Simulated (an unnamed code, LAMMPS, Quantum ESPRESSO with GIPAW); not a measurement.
# From 17O NMR to local structure in Si4Al4Na7F7O14

The model is a fluorine-bearing aluminosilicate glass of 36 atoms, Si4Al4Na7F7O14, relaxed by DFT. Its 17O parameters were calculated by GIPAW (PBE, shifts against liquid water), field gradients by PAW.

Simulated spectrum: 17O fast MAS, 11.7 T (67.6 MHz), central transition to second order, lines broadened by 12 ppm; rigid lattice, with dipolar and J couplings and satellite transitions left out.

δ (ppm), intensity and a bar:
```
    107.0       0.00 
     99.7       0.00 
     92.4       0.00 
     85.2       0.00 
     77.9       0.00 
     70.6       0.01 
     63.3       0.01 
     56.1       0.03 #
     48.8       0.08 ##
     41.5       0.18 #####
     34.2       0.39 ############
     27.0       0.58 #################
     19.7       0.77 #######################
     12.4       0.84 #########################
      5.1       0.85 ##########################
     -2.1       0.91 ###########################
     -9.4       1.00 ##############################
    -10.0       1.00 ##############################
    -16.7       0.87 ##########################
    -24.0       0.50 ###############
    -31.2       0.26 ########
    -38.5       0.14 ####
    -45.8       0.07 ##
    -53.1       0.03 #
    -60.3       0.02 #
    -67.6       0.01 
    -74.9       0.01 
    -82.2       0.01 
    -89.4       0.00 
    -96.7       0.00 
   -104.0       0.00 
   -111.3       0.00 
   -118.5       0.00 
   -125.8       0.00 
   -133.1       0.00 
   -140.4       0.00 
   -147.0       0.00
```

Well-separated maxima, weaker and overlapping ones left out (ppm: height): -10.0: 1.00.

```csv
line,δ_iso (ppm),|C_Q| (MHz),η_Q
1,57.5,5.56,0.45
2,55.1,5.19,0.31
3,47.1,6.51,0.21
4,43.8,5.79,0.40
5,39.4,2.86,0.31
6,35.4,4.12,0.50
7,30.5,4.70,0.06
8,29.3,4.63,0.16
9,28.9,4.20,0.59
10,28.7,4.64,0.19
11,27.6,4.81,0.34
12,9.0,3.07,0.82
13,-1.5,3.07,0.58
14,-3.8,2.85,0.74
```

Q: Sort the O atoms by their surroundings.

In the model: bridging Si-O-Si: lines 1, 2, 3, 4; non-bridging Si-O: line 5; bridging Al-O-Si: lines 6, 7, 8, 9, 10, 11; bridging Al-O-Al: lines 12, 13, 14. Some classes lie closer than the error of the calculation, or overlap, so these parameters alone don't settle every line.

```csv
atom,surroundings,further,mean bond (Å),bridge angle (°),δ_iso (ppm)
O25,bridging Si-O-Si,near 1 Na,1.682,132,57.5
O36,bridging Si-O-Si,near 2 Na,1.656,137,55.1
O24,bridging Si-O-Si,-,1.651,152,47.1
O27,bridging Si-O-Si,near 2 Na,1.665,140,43.8
O35,non-bridging Si-O,near 3 Na,1.576,-,39.4
O30,bridging Al-O-Si,near 1 Na,1.701,135,35.4
O34,bridging Al-O-Si,near 1 Na,1.693,145,30.5
O31,bridging Al-O-Si,-,1.673,151,29.3
O28,bridging Al-O-Si,near 2 Na,1.708,136,28.9
O32,bridging Al-O-Si,near 1 Na,1.694,145,28.7
O26,bridging Al-O-Si,near 1 Na,1.686,143,27.6
O33,bridging Al-O-Al,near 1 Na,1.728,147,9.0
O23,bridging Al-O-Al,near 1 Na,1.735,135,-1.5
O29,bridging Al-O-Al,near 1 Na,1.737,122,-3.8
```

Non-bridging oxygens have smaller couplings than bridging ones (mean P_Q 2.9 against 4.7 MHz), as their bonds to the modifiers are more ionic. Al-O-Si bridges have a mean P_Q of 4.6 MHz and Si-O-Si bridges 5.9 MHz, the drop that parts them in ¹⁷O MQMAS. The shares of structural units belong to this one small cell, cooled at 50 K/ps, and are not those of a real glass. In tests on four oxide crystals this set-up gave field gradients 4 to 9 % above those of a second PAW code at oxygen, and 6 % below at Al in corundum. The response used a single k-point, (¼, ¼, ¼). In tests on three oxide cells of about 25 atoms that left errors of 1 to 3.5 ppm on Si and Al, under 1 ppm on B, Li and H and 5 to 12 ppm on O (r.m.s., against a shifted 2×2×2 mesh); other nuclei were not tested. Spans missed by up to 10 ppm on Si and Al and by tens of ppm on O, so none are given for anions. The reference line of 17O has a scatter of 5.0 ppm.

Measured cost of this study's runs, whether or not they are used above (PBE, Na7Al4Si4O14F7, 36 atoms), on shared hosts:

| program | run | k-mesh | cutoff | hardware | wall time |
| --- | --- | --- | --- | --- | --- |
| unnamed code | SCF and fields at the nuclei | 2×2×2 | 420 eV | 4 threads of Intel Xeon 6975P-C (Granite Rapids) | 10 s |

Each time is that of one step. Some steps read the files of earlier runs, which need not all be listed here.

[Logs are printed without paths, hosts, clocks, repeated set-up lines and the standing remarks that a program may print on its own settings, such as how far it seeks lower states.]

[Hosts, paths, dates, database ids (printed as entryN), source tags and the programs' standing remarks are cut or masked in the printed files.]

[Where a shifted k mesh is named, it is that of the shielding runs; field gradients and relaxations by the unnamed code can have run on the unshifted mesh.]

[This study's Quantum ESPRESSO runs used a patched development version (8.0dev).]
